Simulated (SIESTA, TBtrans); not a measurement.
# 1 layer of Al in Ta(110), on the host's in-plane sites: electron transport, first of a series, part 2 of 3

How does the conductance change along a series of junctions, the first being 1 layer of Al in Ta(110), on the host's in-plane sites? The current runs along the third cell vector; the first and last atoms are layers of the leads.

SIESTA 5.4.2 and TBtrans 5.4.2; PBEsol, numerical atomic orbitals (DZP), PseudoDojo norm-conserving files converted to PSML; Green functions with half-infinite leads (the session's first sound run).

So far. Step 2 (The electrode): SIESTA lists orbital radii in bohr. The longest on the lead's atoms, 6.74 bohr, is 3.56 Å, so two such orbitals overlap up to 7.13 Å; the nearest atoms of layers two apart are 11.85 Å apart. The projectors of the pseudopotentials let the Hamiltonian reach a little farther than the overlap. Step 3 (Self-consistent junction, 0 V, 14 atoms, case layers 1): This run is periodic; the leads' self-energies come in only at the next step.

## 4. T(E) at 0 V, 14 atoms, case layers 1

This step: PBEsol, numerical atomic orbitals (DZP), PseudoDojo norm-conserving files converted to PSML; Hamiltonian of the periodic cell between leads' self-energies (TBtrans 5.4.2).

With the Hamiltonian fixed, the transmission follows on an energy grid along the real axis; no further self-consistency is needed.

TBT.fdf reads:

```
TS.Voltage 0 eV
TBT.HS DEV.TSHS
%block TBT.k
  16 0 0 0.0
  0 18 0 0.0
  0 0 1 0.0
%endblock TBT.k
%block TBT.Contour.line
  from -1.02 eV to 1.02 eV
  delta 0.04 eV
  method mid-rule
%endblock TBT.Contour.line
TBT.T.Bulk true
TBT.DOS.Gf true
TBT.T.Eig 0
TBT.Elecs.Eta 0.0001 eV
%include DEV.fdf
```

Started as:

```sh
> OMP_NUM_THREADS=1 mpirun -n 4 tbtrans TBT.fdf > s0.tbt0.out
```

Output:

```text
[set-up: chosen lines alone; mixer, timer, moment and ruler lines and repeats of a warning are left out throughout]
                           *  WELCOME TO TBtrans  *
reinit: Reading from file TBT.fdf
reinit: System Label: DEV
tbt: Number of transport k-points = 146
tbt: Electronic temperature (reference)             =  300.0000 K
tbt: No applied bias
tbt:           >> Electrodes <<
tbt: >> Left
tbt:   Chemical shift                               =    0.000000 eV
tbt:   Electronic temperature                       =  300.000000 K
tbt:   Electrode self-energy imaginary Eta          =  0.1000E-03 eV
tbt: >> Right
tbt:   Chemical shift                               =    0.000000 eV
tbt:   Electronic temperature                       =  300.000000 K
tbt:   Electrode self-energy imaginary Eta          =  0.1000E-03 eV
ts:              >> TBtrans contour <<
 Left principal cell is perfect!
 Right principal cell is perfect!
Region (6): [A]-device
  [ 5 -- 10 ]
  [ 1 -- 4 ]
  [ 5 -- 8 ]
  [ 11 -- 14 ]
  [ 7 -- 10 ]
Region (3): [TRI] device region
tbt: [memory] sum of electrode and sparse: 10.581 MB
tbt: Estimated file size of DEV.TBT.nc: 7.480 MB
[...]
Currents (ensure entire Fermi function window):
Left -> Right, V [V] / I [A]:  0.00000     V /  0.00000     A
Left -> Right, V [V] / P [W]:  0.00000     V /  0.00000     W
```

Wall time 90 s (4 MPI ranks of Arm Neoverse V1, shared host); peak memory 0.24 GiB.

This step gave:

* transmission at the Fermi level: 0.4857
* open channels of the lead: 1.807
* conductance: 0.4876 G₀
* conductance per area: 4.85e14 S/m²
* thermopower: 8.645 μV/K

One spin. The transmission by energy, zero at the Fermi level:

energy (eV), transmission and a bar from the least value:
```
   -1.000      0.523 ######################
   -0.960      0.530 #######################
   -0.880      0.547 ########################
   -0.840      0.535 #######################
   -0.800      0.497 #####################
   -0.720      0.505 #####################
   -0.680      0.520 ######################
   -0.640      0.521 ######################
   -0.560      0.515 ######################
   -0.520      0.538 #######################
   -0.440      0.588 ##########################
   -0.400      0.595 ###########################
   -0.360      0.601 ###########################
   -0.280      0.646 ##############################
   -0.240      0.631 #############################
   -0.200      0.601 ###########################
   -0.120      0.550 ########################
   -0.080      0.536 #######################
   -0.040      0.513 ######################
    0.000      0.486 ####################
    0.040      0.465 ###################
    0.080      0.441 ##################
    0.120      0.423 ################
    0.200      0.393 ###############
    0.240      0.383 ##############
    0.280      0.363 #############
    0.360      0.346 ############
    0.400      0.313 ##########
    0.440      0.306 #########
    0.520      0.292 ########
    0.560      0.274 #######
    0.640      0.228 #####
    0.680      0.219 ####
    0.720      0.208 ###
    0.800      0.174 #
    0.840      0.170 #
    0.880      0.157 
    0.960      0.153 
    1.000      0.158
```

At the mean Fermi level; k in fractions of b1, b2. Transmission by k, the first 40 of 146 rows:

```csv
k1,k2,weight,t
-0.4375,2.00e-17,0.006944,0.7831
-0.375,4.17e-18,0.006944,0.4263
-0.3125,1.99e-17,0.006944,3.06e-9
-0.25,1.98e-17,0.006944,5.77e-8
-0.1875,2.08e-18,0.006944,0.4474
-0.125,9.90e-18,0.006944,0.2592
-0.0625,4.95e-18,0.006944,0.1208
0,0,0.003472,0.06573
0.5,-3.96e-17,0.003472,0.9399
-0.4375,0.05556,0.006944,0.7772
-0.375,0.05556,0.006944,0.4873
-0.3125,0.05556,0.006944,0.1396
-0.25,0.05556,0.006944,2.01e-10
-0.1875,0.05556,0.006944,0.09033
-0.125,0.05556,0.006944,0.2558
-0.0625,0.05556,0.006944,0.162
0,0.05556,0.006944,0.08895
0.0625,0.05556,0.006944,0.1182
0.125,0.05556,0.006944,0.2395
0.1875,0.05556,0.006944,0.4387
0.25,0.05556,0.006944,0.7497
0.3125,0.05556,0.006944,1.88e-8
0.375,0.05556,0.006944,0.06085
0.4375,0.05556,0.006944,0.5708
0.5,0.05556,0.006944,0.8259
-0.4375,0.1111,0.006944,0.5477
-0.375,0.1111,0.006944,0.3786
-0.3125,0.1111,0.006944,0.07569
-0.25,0.1111,0.006944,2.03e-10
-0.1875,0.1111,0.006944,6.17e-9
-0.125,0.1111,0.006944,0.5417
-0.0625,0.1111,0.006944,0.2034
0,0.1111,0.006944,0.1471
0.0625,0.1111,0.006944,0.1563
0.125,0.1111,0.006944,0.2531
0.1875,0.1111,0.006944,0.4315
0.25,0.1111,0.006944,0.6696
0.3125,0.1111,0.006944,1.04
0.375,0.1111,0.006944,0.08301
0.4375,0.1111,0.006944,0.2044
```

Mulliken DOS an atom, one spin over height of the atomic layer and energy from the Fermi level.

Ten even steps from '0' (0.051 states/eV) to '9' (0.917 states/eV), each cell a mean:
```
000000
000000
000011
110112
220223
341433
330334
441444
441444
562655
661666
782877
771778
871788
881899
881899
671777
661666
661677
661676
782886
661665
```
Columns: height of the atomic layer (Å) from 10.6 to 22.1; rows upwards: energy from the Fermi level (eV) from -1 to 1.

One spin. Open channels of the lead against energy, zero at the Fermi level:

```csv
energy (eV),open channels of the lead
-1.000,1.38
-0.920,1.45
-0.800,1.49
-0.720,1.51
-0.600,1.49
-0.520,1.49
-0.440,1.63
-0.320,2.04
-0.240,2.05
-0.160,1.95
-0.040,1.85
0.000,1.81
0.040,1.77
0.160,1.52
0.240,1.41
0.320,1.29
0.440,1.19
0.520,1.09
0.600,1.02
0.720,0.749
0.800,0.645
0.920,0.590
1.000,0.597
```

One spin; device region. The density of states, device by energy, zero at the Fermi level; read off at these points:

```csv
energy (eV),"density of states, device (states/eV)"
-1.000,3.07
-0.920,3.08
-0.880,4.73
-0.800,3.36
-0.720,3.69
-0.600,3.45
-0.520,3.43
-0.440,4.30
-0.320,4.61
-0.240,3.95
-0.160,3.78
-0.080,4.20
-0.040,3.92
0.000,3.51
0.040,3.15
0.120,3.66
0.160,2.43
0.240,2.53
0.320,2.03
0.440,1.71
0.520,2.54
0.600,1.42
0.720,0.962
0.800,0.680
0.920,0.623
1.000,0.653
```

The conductance is 0.488 G0. By hand: With G0 = 2e²/h = 77.48 µS, G = 0.488 × 77.48 µS = 37.8 µS, a resistance of 26.5 kΩ a cell. Mott's formula S = −(π²k²T/3e) d ln T/dE has the factor 7.33 µV/K × eV at 300 K; T(−0.05 eV) = 0.5189 and T(+0.05 eV) = 0.4591 give a slope of -1.23 per eV and S ≈ 8.99 µV/K, against 8.64 from the full integral. Per area that is a resistance of 0.00206 Ω µm², or 1.51 fΩ m² once the contact resistance of the lead's 1.805 channels (thermal mean) is taken off.

## 5. Self-consistent junction, 0 V, 14 atoms, case layers 2

This step: PBEsol, numerical atomic orbitals (DZP), PseudoDojo norm-conserving files converted to PSML; periodic run of the junction (SIESTA 5.4.2).

System of this step: 2 layers of Al in Ta(110), on the host's in-plane sites. The cell holds 14 atoms: 12 Ta and 2 Al. Its edges and angles: a = 3.320 Å, b = 2.875 Å, c = 32.401 Å, α = 90.0°, β = 90.0°, γ = 54.7°. Regions: left electrode layer, 4 atoms (4 Ta); scattering region, 6 atoms (4 Ta and 2 Al); right electrode layer, 4 atoms (4 Ta). The structure's axis is c.

Changed here: layers 2.

DEV.fdf reads:

```
SystemLabel DEV
NumberOfAtoms 14
NumberOfSpecies 2
%block ChemicalSpeciesLabel
  1 73 Ta
  2 13 Al
%endblock ChemicalSpeciesLabel
LatticeConstant 1.0 Ang
%block LatticeVectors
  3.320000 0.000000 0.000000
  1.660000 2.347595 0.000000
  0.000000 0.000000 32.401257
%endblock LatticeVectors
AtomicCoordinatesFormat Ang
%block AtomicCoordinatesAndAtomicSpecies
  0.000000 0.000000 1.173797 1
  1.660000 0.000000 3.521392 1
  0.000000 0.000000 5.868986 1
  1.660000 0.000000 8.216581 1
  0.000000 0.000000 10.564175 1
  1.660000 0.000000 12.911770 1
  0.000000 0.000000 15.143098 2
  1.660000 0.000000 17.258159 2
  0.000000 0.000000 19.489487 1
  1.660000 0.000000 21.837081 1
  0.000000 0.000000 24.184676 1
  1.660000 0.000000 26.532270 1
  0.000000 0.000000 28.879865 1
  1.660000 0.000000 31.227459 1
%endblock AtomicCoordinatesAndAtomicSpecies
XC.Functional GGA
XC.Authors PBEsol
PAO.BasisSize DZP
PAO.EnergyShift 0.01 Ry
PAO.SplitNorm 0.15
Mesh.Cutoff 300 Ry
ElectronicTemperature 300 K
Spin non-polarized
MaxSCFIterations 200
SCF.MustConverge true
SCF.DM.Tolerance 0.0001
SCF.H.Tolerance 0.001 eV
SCF.Mixer.Method Pulay
SCF.Mixer.Weight 0.05
SCF.Mixer.History 10
WriteMullikenPop 1
%block kgrid.MonkhorstPack
  8 0 0 0.0
  0 10 0 0.0
  0 0 2 0.0
%endblock kgrid.MonkhorstPack
%block TS.Elecs
  Left
  Right
%endblock TS.Elecs
%block TS.Elec.Left
  HS ELEC.TSHS
  DM-init bulk
  chemical-potential Left
  semi-inf-direction -A3
  electrode-position 1
  bulk true
  Eta 0.0001 eV
  Out-of-core true
  tbt.Out-of-core false
%endblock TS.Elec.Left
%block TS.Elec.Right
  HS ELEC.TSHS
  DM-init bulk
  chemical-potential Right
  semi-inf-direction +A3
  electrode-position end -1
  bulk true
  Eta 0.0001 eV
  Out-of-core true
  tbt.Out-of-core false
%endblock TS.Elec.Right
%block TS.ChemPots
  Left
  Right
%endblock TS.ChemPots
%block TS.ChemPot.Left
  mu V/2
  contour.eq
    begin
      C-Left
      T-Left
    end
%endblock TS.ChemPot.Left
%block TS.Contour.C-Left
  part circle
  from -90.0 eV + V/2 to -10 kT + V/2
  points 40
  method g-legendre
%endblock TS.Contour.C-Left
%block TS.Contour.T-Left
  part tail
  from prev to inf
  points 10
  method g-fermi
%endblock TS.Contour.T-Left
%block TS.ChemPot.Right
  mu -V/2
  contour.eq
    begin
      C-Right
      T-Right
    end
%endblock TS.ChemPot.Right
%block TS.Contour.C-Right
  part circle
  from -90.0 eV - V/2 to -10 kT - V/2
  points 40
  method g-legendre
%endblock TS.Contour.C-Right
%block TS.Contour.T-Right
  part tail
  from prev to inf
  points 10
  method g-fermi
%endblock TS.Contour.T-Right
TS.Elecs.Neglect.Principal true
TS.Contours.Eq.Pole 2.5 eV
%block TS.Contours.nEq
  neq
%endblock TS.Contours.nEq
%block TS.Contour.nEq.neq
  part line
  from -|V|/2 - 5 kT to |V|/2 + 5 kT
  delta 0.02 eV
  method mid-rule
%endblock TS.Contour.nEq.neq
Diag.ParallelOverK true
SaveElectrostaticPotential true
DM.UseSaveDM true
SolutionMethod diagon
TS.HS.Save true
```

Started as:

```sh
> OMP_NUM_THREADS=1 mpirun -n 4 siesta DEV.fdf > s1.scf0.out
```

Output:

```text
[...]
initatomlists: Number of atoms, orbitals, and projectors:     14   254   420
siesta: k-grid: Number of k-points = 93
Attempting to read DM from file... Failed...
InitMesh: MESH = 30 x 30 x 360 = 324000
[...]
iscf     Eharris(eV)        E_KS(eV)     FreeEng(eV)     dDmax    Ef(eV) dHmax(eV)
[...]
scf:   26   -21368.673221   -21368.673221   -21368.706417  0.000064 -3.783302  0.001663
   scf:   27   -21368.673223   -21368.673222   -21368.706417  0.000053 -3.783358  0.001047
   scf:   28   -21368.673223   -21368.673223   -21368.706418  0.000103 -3.783485  0.000658
   scf:   29   -21368.673223   -21368.673223   -21368.706418  0.000038 -3.783538  0.000828
[...]
SCF Convergence by DM+H criterion
max |DM_out - DM_in|         :     0.0000376193
max |H_out - H_in|      (eV) :     0.0008281889
SCF cycle converged after 29 iterations
siesta:         Total =  -21368.673223
siesta:         Fermi =      -3.783538
Job completed
```

Wall time 92 s (4 MPI ranks); peak memory 1.1 GiB.

Counted from each run's Fermi level, the end layer's on-site energies lie 0.0013 eV from those of the bulk electrode, a small step on average.

## 6. T(E) at 0 V, 14 atoms, case layers 2

This step: PBEsol, numerical atomic orbitals (DZP), PseudoDojo norm-conserving files converted to PSML; Hamiltonian of the periodic cell between leads' self-energies (TBtrans 5.4.2).

TBT.fdf is that of step 4.

Started as:

```sh
> OMP_NUM_THREADS=1 mpirun -n 4 tbtrans TBT.fdf > s1.tbt0.out
```

Output:

```text
[set-up: chosen lines alone; mixer, timer, moment and ruler lines and repeats of a warning are left out throughout]
                           *  WELCOME TO TBtrans  *
reinit: Reading from file TBT.fdf
reinit: System Label: DEV
tbt: Number of transport k-points = 146
tbt: Electronic temperature (reference)             =  300.0000 K
tbt: No applied bias
tbt:           >> Electrodes <<
tbt: >> Left
tbt:   Chemical shift                               =    0.000000 eV
tbt:   Electronic temperature                       =  300.000000 K
[...]
tbt:   Electronic temperature                       =  300.000000 K
tbt:   Electrode self-energy imaginary Eta          =  0.1000E-03 eV
ts:              >> TBtrans contour <<
 Left principal cell is perfect!
 Right principal cell is perfect!
Region (6): [A]-device
  [ 5 -- 10 ]
  [ 1 -- 4 ]
  [ 5 -- 8 ]
  [ 11 -- 14 ]
  [ 7 -- 10 ]
Region (3): [TRI] device region
tbt: [memory] sum of electrode and sparse: 10.600 MB
tbt: Estimated file size of DEV.TBT.nc: 7.310 MB
[...]
Currents (ensure entire Fermi function window):
Left -> Right, V [V] / I [A]:  0.00000     V /  0.00000     A
Left -> Right, V [V] / P [W]:  0.00000     V /  0.00000     W
```

It took 90 s on 4 MPI ranks; peak memory 0.21 GiB.

One spin. Transmission against energy, zero at the Fermi level:

```csv
energy (eV),transmission
-1.000,0.377
-0.960,0.392
-0.880,0.403
-0.840,0.415
-0.800,0.397
-0.720,0.371
-0.680,0.385
-0.640,0.383
-0.560,0.386
-0.520,0.415
-0.440,0.453
-0.400,0.471
-0.360,0.462
-0.280,0.475
-0.240,0.489
-0.200,0.491
-0.160,0.495
-0.120,0.488
-0.080,0.481
-0.040,0.472
0.000,0.462
0.040,0.456
0.080,0.440
0.120,0.431
0.200,0.426
0.240,0.426
0.280,0.418
0.360,0.394
0.400,0.388
0.440,0.386
0.520,0.384
0.560,0.378
0.640,0.336
0.680,0.313
0.720,0.300
0.800,0.246
0.840,0.233
0.880,0.200
0.960,0.181
1.000,0.179
```

The conductance is 0.463 G0, 5.1 % under that of the case layers 1. Per area that is a resistance of 0.00217 Ω µm², or 1.62 fΩ m² once the contact resistance of the lead's 1.805 channels (thermal mean) is taken off.

## 7. The junction at zero bias, 16 atoms, case layers 3

This step: PBEsol, numerical atomic orbitals (DZP), PseudoDojo norm-conserving files converted to PSML; periodic run of the junction (SIESTA 5.4.2).

System of this step: 3 layers of Al in Ta(110), on the host's in-plane sites. The cell holds 16 atoms: 13 Ta and 3 Al. Cell: a = 3.320 Å, b = 2.875 Å, c = 36.864 Å, α = 90.0°, β = 90.0°, γ = 54.7°. Regions: left electrode layer, 4 atoms (4 Ta); scattering region, 8 atoms (5 Ta and 3 Al); right electrode layer, 4 atoms (4 Ta). The structure's axis is c.

Changed here: layers 3.

Changes to DEV.fdf since step 5:

```diff
@@ -1,3 +1,3 @@
 SystemLabel DEV
-NumberOfAtoms 14
+NumberOfAtoms 16
 NumberOfSpecies 2
@@ -11,3 +11,3 @@
   1.660000 2.347595 0.000000
-  0.000000 0.000000 32.401257
+  0.000000 0.000000 36.863912
 %endblock LatticeVectors
@@ -23,8 +23,10 @@
   1.660000 0.000000 17.258159 2
-  0.000000 0.000000 19.489487 1
-  1.660000 0.000000 21.837081 1
-  0.000000 0.000000 24.184676 1
-  1.660000 0.000000 26.532270 1
-  0.000000 0.000000 28.879865 1
-  1.660000 0.000000 31.227459 1
+  0.000000 0.000000 19.373220 2
+  1.660000 0.000000 21.604548 1
+  0.000000 0.000000 23.952142 1
+  1.660000 0.000000 26.299737 1
+  0.000000 0.000000 28.647331 1
+  1.660000 0.000000 30.994926 1
+  0.000000 0.000000 33.342520 1
+  1.660000 0.000000 35.690115 1
 %endblock AtomicCoordinatesAndAtomicSpecies
```

Started as:

```sh
> OMP_NUM_THREADS=1 mpirun -n 4 siesta DEV.fdf > s2.scf0.out
```

Output:

```text
[...]
initatomlists: Number of atoms, orbitals, and projectors:     16   286   470
siesta: k-grid: Number of k-points = 93
Attempting to read DM from file... Failed...
InitMesh: MESH = 30 x 30 x 400 = 360000
[...]
iscf     Eharris(eV)        E_KS(eV)     FreeEng(eV)     dDmax    Ef(eV) dHmax(eV)
[...]
scf:   33   -23201.667025   -23201.667024   -23201.707247  0.000050 -3.845464  0.001702
   scf:   34   -23201.667024   -23201.667024   -23201.707247  0.000015 -3.845493  0.001160
   scf:   35   -23201.667024   -23201.667024   -23201.707248  0.000018 -3.845535  0.001037
   scf:   36   -23201.667026   -23201.667025   -23201.707248  0.000042 -3.845593  0.000692
[...]
SCF Convergence by DM+H criterion
max |DM_out - DM_in|         :     0.0000423346
max |H_out - H_in|      (eV) :     0.0006920977
SCF cycle converged after 36 iterations
siesta:         Total =  -23201.667025
siesta:         Fermi =      -3.845593
Job completed
```

Wall time 2.4 min (4 MPI ranks); peak memory 1.1 GiB.

Counted from each run's Fermi level, the end layer's on-site energies lie 0.0011 eV from those of the bulk electrode, a small step on average.

## 8. T(E) at 0 V, 16 atoms, case layers 3

This step: PBEsol, numerical atomic orbitals (DZP), PseudoDojo norm-conserving files converted to PSML; Hamiltonian of the periodic cell between leads' self-energies (TBtrans 5.4.2).

TBT.fdf is that of step 6.

Started as:

```sh
> OMP_NUM_THREADS=1 mpirun -n 4 tbtrans TBT.fdf > s2.tbt0.out
```

Output:

```text
[set-up: chosen lines alone; mixer, timer, moment and ruler lines and repeats of a warning are left out throughout]
                           *  WELCOME TO TBtrans  *
reinit: Reading from file TBT.fdf
reinit: System Label: DEV
tbt: Number of transport k-points = 146
tbt: Electronic temperature (reference)             =  300.0000 K
tbt: No applied bias
tbt:           >> Electrodes <<
tbt: >> Left
tbt:   Chemical shift                               =    0.000000 eV
tbt:   Electronic temperature                       =  300.000000 K
[...]
tbt:   Electronic temperature                       =  300.000000 K
tbt:   Electrode self-energy imaginary Eta          =  0.1000E-03 eV
ts:              >> TBtrans contour <<
 Left principal cell is perfect!
 Right principal cell is perfect!
Region (8): [A]-device
  [ 5 -- 12 ]
  [ 1 -- 4 ]
  [ 5 -- 8 ]
  [ 13 -- 16 ]
  [ 9 -- 12 ]
Region (3): [TRI] device region
tbt: [memory] sum of electrode and sparse: 11.629 MB
tbt: Estimated file size of DEV.TBT.nc: 8.219 MB
[...]
Currents (ensure entire Fermi function window):
Left -> Right, V [V] / I [A]:  0.00000     V /  0.00000     A
Left -> Right, V [V] / P [W]:  0.00000     V /  0.00000     W
```

The job ended after 95 s (4 MPI ranks; peak memory 0.23 GiB).

One spin. Transmission against energy, zero at the Fermi level:

```csv
energy (eV),transmission
-1.000,0.416
-0.960,0.432
-0.880,0.431
-0.840,0.445
-0.800,0.409
-0.720,0.401
-0.680,0.413
-0.640,0.439
-0.560,0.444
-0.520,0.477
-0.440,0.507
-0.400,0.563
-0.360,0.592
-0.280,0.669
-0.240,0.686
-0.200,0.688
-0.120,0.663
-0.080,0.645
-0.040,0.623
0.000,0.596
0.040,0.567
0.080,0.499
0.120,0.461
0.200,0.415
0.240,0.392
0.280,0.360
0.360,0.324
0.400,0.330
0.440,0.328
0.520,0.297
0.560,0.295
0.640,0.251
0.680,0.239
0.720,0.232
0.800,0.218
0.840,0.215
0.880,0.205
0.960,0.213
1.000,0.222
```

The conductance is 0.590 G0, 21 % over that of the case layers 1. By hand: Mott's formula S = −(π²k²T/3e) d ln T/dE has the factor 7.33 µV/K × eV at 300 K; T(−0.05 eV) = 0.6285 and T(+0.05 eV) = 0.5501 give a slope of -1.33 per eV and S ≈ 9.77 µV/K, against 10.2 from the full integral. Per area that is a resistance of 0.00170 Ω µm², or 1.15 fΩ m² once the contact resistance of the lead's 1.805 channels (thermal mean) is taken off.

(Continued in part 3 of 3.)

[Logs are printed without paths, hosts, clocks, repeated set-up lines and the standing remarks that a program may print on its own settings, such as how far it seeks lower states.]

[Hosts, paths, dates, database ids (printed as entryN), source tags and the programs' standing remarks are cut or masked in the printed files.]

[The hand estimate by Mott's formula is printed only where it lies within 25 % of the full integral.]
